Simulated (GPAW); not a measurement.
## Ti K-edge XANES of TiSe (P6_3/mmc)

Aim: the near-edge shape at the Ti K edge of TiSe (P6_3/mmc), and what the core hole does to it.

Program: GPAW 26.7.0. Level of theory: X-ray absorption from dipole matrix elements to empty bands, plane-wave PAW LDA. Results are calculated unless marked as measured.

Most raw output is cut from this account.

## (1) The starting structure

Symmetry: P6_3/mmc, No. 194, hexagonal system. The conventional cell has a = 3.559 Å, b = 3.559 Å, c = 6.220 Å, α = 90.00°, β = 90.00°, γ = 120.00°. Nearest to Se lie 6 Ti at 2.58 Å. Nearest to Ti lie 6 Se at 2.58 Å. Farther neighbours and most contacts between anions are not listed.

Structure file:

```cif
data_structure
_symmetry_space_group_name_H-M 'P 1'
_symmetry_Int_Tables_number 1
_cell_length_a 3.5590
_cell_length_b 3.5590
_cell_length_c 6.2200
_cell_angle_alpha 90.000
_cell_angle_beta 90.000
_cell_angle_gamma 120.000
_cell_volume 68.23
loop_
_atom_site_label
_atom_site_type_symbol
_atom_site_fract_x
_atom_site_fract_y
_atom_site_fract_z
_atom_site_occupancy
Se1 Se 0.66667 0.33333 0.75000 1
Se2 Se 0.33333 0.66667 0.25000 1
Ti3 Ti 0.00000 0.00000 0.50000 1
Ti4 Ti 0.00000 0.00000 0.00000 1
```

## (2) Ground state of the crystal

A plain self-consistent run shows whether there is a gap, which decides the set-up of the core-hole run.

File scf.py:

```python
import numpy as np
from ase import Atoms
from ase.parallel import parprint, paropen
from gpaw import GPAW, PW, FermiDirac, Mixer, MixerDif, setup_paths
from gpaw.test import gen
setup_paths.insert(0, '.')
gen('Ti', name='nch1s', xcname='LDA', corehole=(1, 0, 0), write_xml=True)
from gpaw.mpi import world
world.barrier()

atoms = Atoms('Se2Ti2',
    cell=[[3.559, 0, 0],
     [-1.7795, 3.08218441, 0],
     [0, 0, 6.22]],
    scaled_positions=[[0.66666667, 0.33333333, 0.75],
     [0.33333333, 0.66666667, 0.25],
     [0, 0, 0.5],
     [0, 0, 0]],
    pbc=True)
atoms.calc = calc = GPAW(legacy_gpaw=True, mode=PW(430), xc='LDA', setups={2: 'nch1s'},
    kpts={'size': (8, 8, 4), 'gamma': True}, occupations=FermiDirac(0.05),
    charge=0, mixer=Mixer(0.1, 5, 50), maxiter=150,
    convergence={'density': 0.0001}, txt='scf.txt')
energy = atoms.get_potential_energy() + calc.get_reference_energy()
ef = calc.get_fermi_level()
out = dict(energy=energy, fermi=ef, forces=atoms.get_forces().tolist())
parprint(f'all-electron energy {energy:.4f} eV, Fermi level {ef:.4f} eV')
ev = np.array([[calc.get_eigenvalues(k, s) for k in range(len(calc.get_ibz_k_points()))] for s in range(calc.get_number_of_spins())])
out['homo'], out['lumo'], out['counts'] = ev[ev < ef].max(), ev[ev > ef].min(), sorted(set((ev < ef).sum((0, 2)).tolist()))
out['filled'] = (ev[:, 0] < ef).sum(1).tolist()
import json
with paropen('out.json', 'w') as f:
    json.dump(out, f)
```

On the command line:

```console
$ OMP_NUM_THREADS=1 mpirun -n 4 gpaw python scf.py
```

The job ended after 13 s (4 MPI ranks of Arm Neoverse V2, shared host; peak memory 0.19 GiB; 53 s of CPU time).

The mesh shows no gap, so the system is treated as a metal and the core electron is put at the Fermi level (neutral cell).

## (3) Spectrum without a core hole, Ti atom 3

Without a hole the spectrum is the empty density of states of the right symmetry on the absorber, weighted by matrix elements. It needs only the small cell and serves as the baseline. The data set with a hole of occupation 0 only carries the core orbital.

The absorber has 6 Se at 2.58 Å (octahedral, site symmetry -3m).

File xas.py:

```python
import numpy as np
from ase import Atoms
from ase.parallel import parprint, paropen
from gpaw import GPAW, PW, FermiDirac, Mixer, MixerDif, setup_paths
from gpaw.test import gen
setup_paths.insert(0, '.')
gen('Ti', name='nch1s', xcname='LDA', corehole=(1, 0, 0), write_xml=True)
from gpaw.mpi import world
world.barrier()

atoms = Atoms('Se2Ti2',
    cell=[[3.559, 0, 0],
     [-1.7795, 3.08218441, 0],
     [0, 0, 6.22]],
    scaled_positions=[[0.66666667, 0.33333333, 0.75],
     [0.33333333, 0.66666667, 0.25],
     [0, 0, 0.5],
     [0, 0, 0]],
    pbc=True)
atoms.calc = calc = GPAW(legacy_gpaw=True, mode=PW(430), xc='LDA', setups={2: 'nch1s'},
    kpts={'size': (11, 11, 6), 'gamma': True}, occupations=FermiDirac(0.1),
    charge=0, mixer=Mixer(0.1, 5, 50), maxiter=150,
    convergence={'density': 0.0001}, txt='scf.txt')
energy = atoms.get_potential_energy() + calc.get_reference_energy()
ef = calc.get_fermi_level()
out = dict(energy=energy, fermi=ef, forces=atoms.get_forces().tolist())
parprint(f'all-electron energy {energy:.4f} eV, Fermi level {ef:.4f} eV')
ev = np.array([[calc.get_eigenvalues(k, s) for k in range(len(calc.get_ibz_k_points()))] for s in range(calc.get_number_of_spins())])
out['homo'], out['lumo'], out['counts'] = ev[ev < ef].max(), ev[ev > ef].min(), sorted(set((ev < ef).sum((0, 2)).tolist()))
out['filled'] = (ev[:, 0] < ef).sum(1).tolist()

from ase.units import Ha
from gpaw.xas import dipole_matrix_elements
nb = int(calc.get_number_of_electrons() / 2) + 54
top, nb = nb, nb + 8 + nb // 12
nscf = calc.fixed_density(kpts={'size': (6, 6, 3), 'gamma': True}, nbands=nb,
    convergence={'bands': top, 'eigenstates': 1e-5}, maxiter=60, txt='nscf.txt')
cell = atoms.cell.array
ops = [cell.T @ U.T @ np.linalg.inv(cell.T) for U in nscf.wfs.kd.symmetry.op_scc]
E = np.arange(-25, 34, 0.1)
fwhm = np.interp(E, [4, 25], [0.94, 3.5])
Y, X, zero, highest = 0, 0, 1e9, 1e9
for spin in range(nscf.get_number_of_spins()):
    wfs = nscf.wfs
    A = dipole_matrix_elements(wfs.setups[2])
    eps = np.zeros((wfs.kd.nibzkpts, nb))
    d = np.zeros((3, A.shape[1], wfs.kd.nibzkpts, nb), complex)
    for kpt in wfs.kpt_u:
        if kpt.s == spin and 2 in kpt.P_ani:
            eps[kpt.k] = kpt.eps_n * Ha
            d[:, :, kpt.k] = (kpt.weight * wfs.nspins / 2) ** 0.5 * np.inner(A, kpt.P_ani[2])
    world.sum(eps)
    world.sum(d)
    T = np.einsum('amkn,bmkn->abkn', d, d.conj()).real
    T = sum(np.einsum('ai,ijkn,bj->abkn', R, T, R) for R in ops) / len(ops)
    empty = eps > ef
    zero, highest = min(zero, eps[empty].min()), min(highest, eps[:, top - 1].min())
    lines = [(eps, T, empty)] if spin == 0 else lines + [(eps, T, empty)]
for eps, T, empty in lines:
    f = np.einsum('aakn->akn', T).reshape(3, -1)
    x = eps.ravel() - zero
    w = np.interp(x, E, fwhm) / 2.35482
    g = np.exp(-0.5 * ((E[:, None] - x) / w) ** 2) / (w * (2 * np.pi) ** 0.5)
    Y = Y + (f * empty.ravel()) @ g.T
    X = X + (f * ~empty.ravel()) @ g.T
out.update(E=E.round(2).tolist(), xas=Y.tolist(), xes=X.tolist(), zero=zero, valid=highest - zero, nk=len(eps), nb=nb)
for i in range(0, len(E), 10):
    parprint(f'{E[i]:7.2f}', *(f'{v:10.3e}' for v in Y[:, i]))
import json
with paropen('out.json', 'w') as f:
    json.dump(out, f)
```

On the command line:

```console
$ OMP_NUM_THREADS=1 mpirun -n 4 gpaw python xas.py
```

The job ended after 37 s (4 MPI ranks; peak memory 0.26 GiB).

The Ti K spectrum, Ti atom 3, no core hole (energy from the lowest empty level; intensity scaled to a mean of 1 over the first 20 eV; polarised curves are means over the symmetry-equivalent atoms):

| E (eV) | isotropic | ε ⊥ c | ε ∥ c |
| --- | --- | --- | --- |
| -2.0 | 0.00 | 0.00 | 0.00 |
| -1.4 | 0.00 | 0.00 | 0.00 |
| -0.8 | 0.00 | 0.00 | 0.00 |
| -0.2 | 0.05 | 0.05 | 0.04 |
| 0.4 | 0.17 | 0.19 | 0.12 |
| 1.0 | 0.22 | 0.24 | 0.17 |
| 1.6 | 0.28 | 0.34 | 0.15 |
| 2.2 | 0.35 | 0.44 | 0.18 |
| 2.8 | 0.45 | 0.49 | 0.36 |
| 3.4 | 0.37 | 0.39 | 0.32 |
| 4.0 | 0.41 | 0.45 | 0.33 |
| 4.6 | 0.65 | 0.71 | 0.53 |
| 5.2 | 0.65 | 0.72 | 0.50 |
| 5.8 | 0.92 | 1.07 | 0.63 |
| 6.4 | 1.18 | 1.29 | 0.95 |
| 7.0 | 1.44 | 1.42 | 1.49 |
| 7.6 | 1.71 | 1.57 | 2.00 |
| 8.2 | 1.74 | 1.69 | 1.83 |
| 8.8 | 1.63 | 1.73 | 1.44 |
| 9.4 | 1.50 | 1.56 | 1.37 |
| 10.0 | 1.36 | 1.34 | 1.41 |
| 10.6 | 1.34 | 1.27 | 1.50 |
| 11.2 | 1.33 | 1.27 | 1.45 |
| 11.8 | 1.22 | 1.19 | 1.27 |
| 12.4 | 1.13 | 1.06 | 1.26 |
| 13.0 | 1.13 | 1.00 | 1.38 |
| 13.6 | 1.10 | 1.00 | 1.30 |
| 14.2 | 1.01 | 0.98 | 1.06 |
| 14.8 | 0.94 | 0.95 | 0.90 |
| 15.4 | 0.94 | 0.95 | 0.91 |
| 16.0 | 1.00 | 1.00 | 1.00 |
| 16.6 | 1.07 | 1.06 | 1.08 |
| 17.2 | 1.12 | 1.11 | 1.14 |
| 17.8 | 1.16 | 1.15 | 1.17 |
| 18.4 | 1.18 | 1.19 | 1.18 |
| 19.0 | 1.19 | 1.21 | 1.16 |
| 19.6 | 1.18 | 1.22 | 1.11 |
| 20.2 | 1.15 | 1.19 | 1.05 |
| 20.8 | 1.11 | 1.16 | 1.00 |
| 21.4 | 1.07 | 1.13 | 0.95 |
| 22.0 | 1.05 | 1.13 | 0.91 |
| 22.6 | 1.05 | 1.13 | 0.88 |
| 23.2 | 1.04 | 1.12 | 0.86 |
| 23.8 | 1.02 | 1.09 | 0.87 |
| 24.4 | 0.99 | 1.03 | 0.90 |
| 25.0 | 0.95 | 0.96 | 0.93 |
| 25.6 | 0.93 | 0.91 | 0.96 |
| 26.2 | 0.93 | 0.90 | 1.00 |
| 26.8 | 0.96 | 0.92 | 1.03 |
| 27.4 | 1.00 | 0.96 | 1.08 |
| 28.0 | 1.04 | 0.99 | 1.12 |
| 28.6 | 1.05 | 0.99 | 1.15 |
| 29.2 | 1.03 | 0.96 | 1.16 |
| 29.8 | 0.98 | 0.91 | 1.13 |
| 30.4 | 0.93 | 0.85 | 1.09 |
| 31.0 | 0.87 | 0.79 | 1.03 |
| 31.6 | 0.83 | 0.76 | 0.98 |

Main maxima below 30 eV (height): 2.9 eV (0.45), 7.9 eV (1.76), 19.0 eV (1.19) and 28.5 eV (1.05). A K edge sees empty p states, which here mix into the lowest empty bands, so that weight starts at the zero.

The same matrix elements for filled bands give the Ti K emission of Ti atom 3 (ground-state approximation; energy from the lowest empty level, largest value 1):

```csv
E (eV),emission
-24.00,0.00
-23.25,0.00
-22.50,0.00
-21.75,0.00
-21.00,0.00
-20.25,0.00
-19.50,0.00
-18.75,0.00
-18.00,0.00
-17.25,0.00
-16.50,0.00
-15.75,0.03
-15.00,0.24
-14.25,0.42
-13.50,0.06
-12.75,0.00
-12.00,0.00
-11.25,0.00
-10.50,0.00
-9.75,0.00
-9.00,0.00
-8.25,0.00
-7.50,0.05
-6.75,0.35
-6.00,0.43
-5.25,0.58
-4.50,0.97
-3.75,0.45
-3.00,0.14
-2.25,0.03
-1.50,0.04
-0.75,0.09
0.00,0.05
0.75,0.00
1.50,0.00
2.25,0.00
3.00,0.00
```

Emission maxima: -14.4 eV (0.46), -6.4 eV (0.48), -4.6 eV (1.00) and -0.6 eV (0.10).

## (4) Reference energy of the supercell

The photon energy needs a difference of total energies, so the cell and mesh of the coming hole run are first run without a hole.

scf.py, as its differences from that of step 2:

```diff
@@ -10,13 +10,25 @@
 
-atoms = Atoms('Se2Ti2',
-    cell=[[3.559, 0, 0],
-     [-1.7795, 3.08218441, 0],
-     [0, 0, 6.22]],
-    scaled_positions=[[0.66666667, 0.33333333, 0.75],
-     [0.33333333, 0.66666667, 0.25],
-     [0, 0, 0.5],
-     [0, 0, 0]],
+atoms = Atoms('Se8Ti8',
+    cell=[[7.118, 0, 0],
+     [3.559, -6.16436882, 0],
+     [-3.559, 0, -6.22]],
+    scaled_positions=[[0.95833333, 0.83333333, 0.25],
+     [0.95833333, 0.33333333, 0.25],
+     [0.45833333, 0.83333333, 0.25],
+     [0.45833333, 0.33333333, 0.25],
+     [0.04166667, 0.66666667, 0.75],
+     [0.04166667, 0.16666667, 0.75],
+     [0.54166667, 0.66666667, 0.75],
+     [0.54166667, 0.16666667, 0.75],
+     [0.75, 0, 0.5],
+     [0.75, 0.5, 0.5],
+     [0.25, 0, 0.5],
+     [0.25, 0.5, 0.5],
+     [0, 0, 0],
+     [0, 0.5, 0],
+     [0.5, 0, 0],
+     [0.5, 0.5, 0]],
     pbc=True)
-atoms.calc = calc = GPAW(legacy_gpaw=True, mode=PW(430), xc='LDA', setups={2: 'nch1s'},
-    kpts={'size': (8, 8, 4), 'gamma': True}, occupations=FermiDirac(0.05),
+atoms.calc = calc = GPAW(legacy_gpaw=True, mode=PW(430), xc='LDA', setups={8: 'nch1s'},
+    kpts={'size': (3, 3, 3), 'gamma': True}, occupations=FermiDirac(0.1),
     charge=0, mixer=Mixer(0.1, 5, 50), maxiter=150,
```

On the command line:

```console
$ OMP_NUM_THREADS=1 mpirun -n 4 gpaw python scf.py
```

It took 72 s on 4 MPI ranks; peak memory 0.29 GiB; 4.8 min of CPU time.

Reference energy: -713640.532 eV with the cores included.

## (5) Spectrum with XCH, Ti atom 3

The holes are 7.1 Å apart. In GPAW the data set carries the hole's charge, so charge=0 means a charged cell and charge=-1 a neutral one. The excited electron is kept in the cell, where it fills the lowest empty states and screens the hole. After the field has converged, empty bands are computed with the density fixed and the dipole matrix elements are summed.

xas.py, as its differences from that of step 3:

```diff
@@ -6,3 +6,3 @@
 setup_paths.insert(0, '.')
-gen('Ti', name='nch1s', xcname='LDA', corehole=(1, 0, 0), write_xml=True)
+gen('Ti', name='fch1s', xcname='LDA', corehole=(1, 0, 1), write_xml=True)
 from gpaw.mpi import world
@@ -10,14 +10,26 @@
 
-atoms = Atoms('Se2Ti2',
-    cell=[[3.559, 0, 0],
-     [-1.7795, 3.08218441, 0],
-     [0, 0, 6.22]],
-    scaled_positions=[[0.66666667, 0.33333333, 0.75],
-     [0.33333333, 0.66666667, 0.25],
-     [0, 0, 0.5],
-     [0, 0, 0]],
+atoms = Atoms('Se8Ti8',
+    cell=[[7.118, 0, 0],
+     [3.559, -6.16436882, 0],
+     [-3.559, 0, -6.22]],
+    scaled_positions=[[0.95833333, 0.83333333, 0.25],
+     [0.95833333, 0.33333333, 0.25],
+     [0.45833333, 0.83333333, 0.25],
+     [0.45833333, 0.33333333, 0.25],
+     [0.04166667, 0.66666667, 0.75],
+     [0.04166667, 0.16666667, 0.75],
+     [0.54166667, 0.66666667, 0.75],
+     [0.54166667, 0.16666667, 0.75],
+     [0.75, 0, 0.5],
+     [0.75, 0.5, 0.5],
+     [0.25, 0, 0.5],
+     [0.25, 0.5, 0.5],
+     [0, 0, 0],
+     [0, 0.5, 0],
+     [0.5, 0, 0],
+     [0.5, 0.5, 0]],
     pbc=True)
-atoms.calc = calc = GPAW(legacy_gpaw=True, mode=PW(430), xc='LDA', setups={2: 'nch1s'},
-    kpts={'size': (11, 11, 6), 'gamma': True}, occupations=FermiDirac(0.1),
-    charge=0, mixer=Mixer(0.1, 5, 50), maxiter=150,
+atoms.calc = calc = GPAW(legacy_gpaw=True, mode=PW(430), xc='LDA', setups={8: 'fch1s'},
+    kpts={'size': (3, 3, 3), 'gamma': True}, occupations=FermiDirac(0.1),
+    charge=-1, mixer=Mixer(0.1, 5, 50), maxiter=150,
     convergence={'density': 0.0001}, txt='scf.txt')
@@ -33,5 +45,5 @@
 from gpaw.xas import dipole_matrix_elements
-nb = int(calc.get_number_of_electrons() / 2) + 54
+nb = int(calc.get_number_of_electrons() / 2) + 205
 top, nb = nb, nb + 8 + nb // 12
-nscf = calc.fixed_density(kpts={'size': (6, 6, 3), 'gamma': True}, nbands=nb,
+nscf = calc.fixed_density(kpts={'size': (3, 3, 3), 'gamma': True}, nbands=nb,
     convergence={'bands': top, 'eigenstates': 1e-5}, maxiter=60, txt='nscf.txt')
@@ -39,3 +51,3 @@
 ops = [cell.T @ U.T @ np.linalg.inv(cell.T) for U in nscf.wfs.kd.symmetry.op_scc]
-E = np.arange(-25, 34, 0.1)
+E = np.arange(-6, 34, 0.1)
 fwhm = np.interp(E, [4, 25], [0.94, 3.5])
@@ -44,3 +56,3 @@
     wfs = nscf.wfs
-    A = dipole_matrix_elements(wfs.setups[2])
+    A = dipole_matrix_elements(wfs.setups[8])
     eps = np.zeros((wfs.kd.nibzkpts, nb))
@@ -48,5 +60,5 @@
     for kpt in wfs.kpt_u:
-        if kpt.s == spin and 2 in kpt.P_ani:
+        if kpt.s == spin and 8 in kpt.P_ani:
             eps[kpt.k] = kpt.eps_n * Ha
-            d[:, :, kpt.k] = (kpt.weight * wfs.nspins / 2) ** 0.5 * np.inner(A, kpt.P_ani[2])
+            d[:, :, kpt.k] = (kpt.weight * wfs.nspins / 2) ** 0.5 * np.inner(A, kpt.P_ani[8])
     world.sum(eps)
```

On the command line:

```console
$ OMP_NUM_THREADS=1 mpirun -n 4 gpaw python xas.py
```

Wall time 4.2 min (4 MPI ranks); peak memory 0.43 GiB; 17 min of CPU time.

(Part 1 of 2 ends here.)

[Logs are printed without paths, hosts, clocks, repeated set-up lines and the standing remarks that a program may print on its own settings, such as how far it seeks lower states.]

[Hosts, paths, dates, database ids (printed as entryN), source tags and the programs' standing remarks are cut or masked in the printed files.]

[Lists of maxima count a maximum above −3 eV only where it reaches 4 % of the highest in the window and stands out from its surroundings by 2 % of it (1.5 % where it reaches 55 %); shoulders and weaker maxima are passed over, and of the rest the first, up to two pre-edge ones and the few strongest are named.]
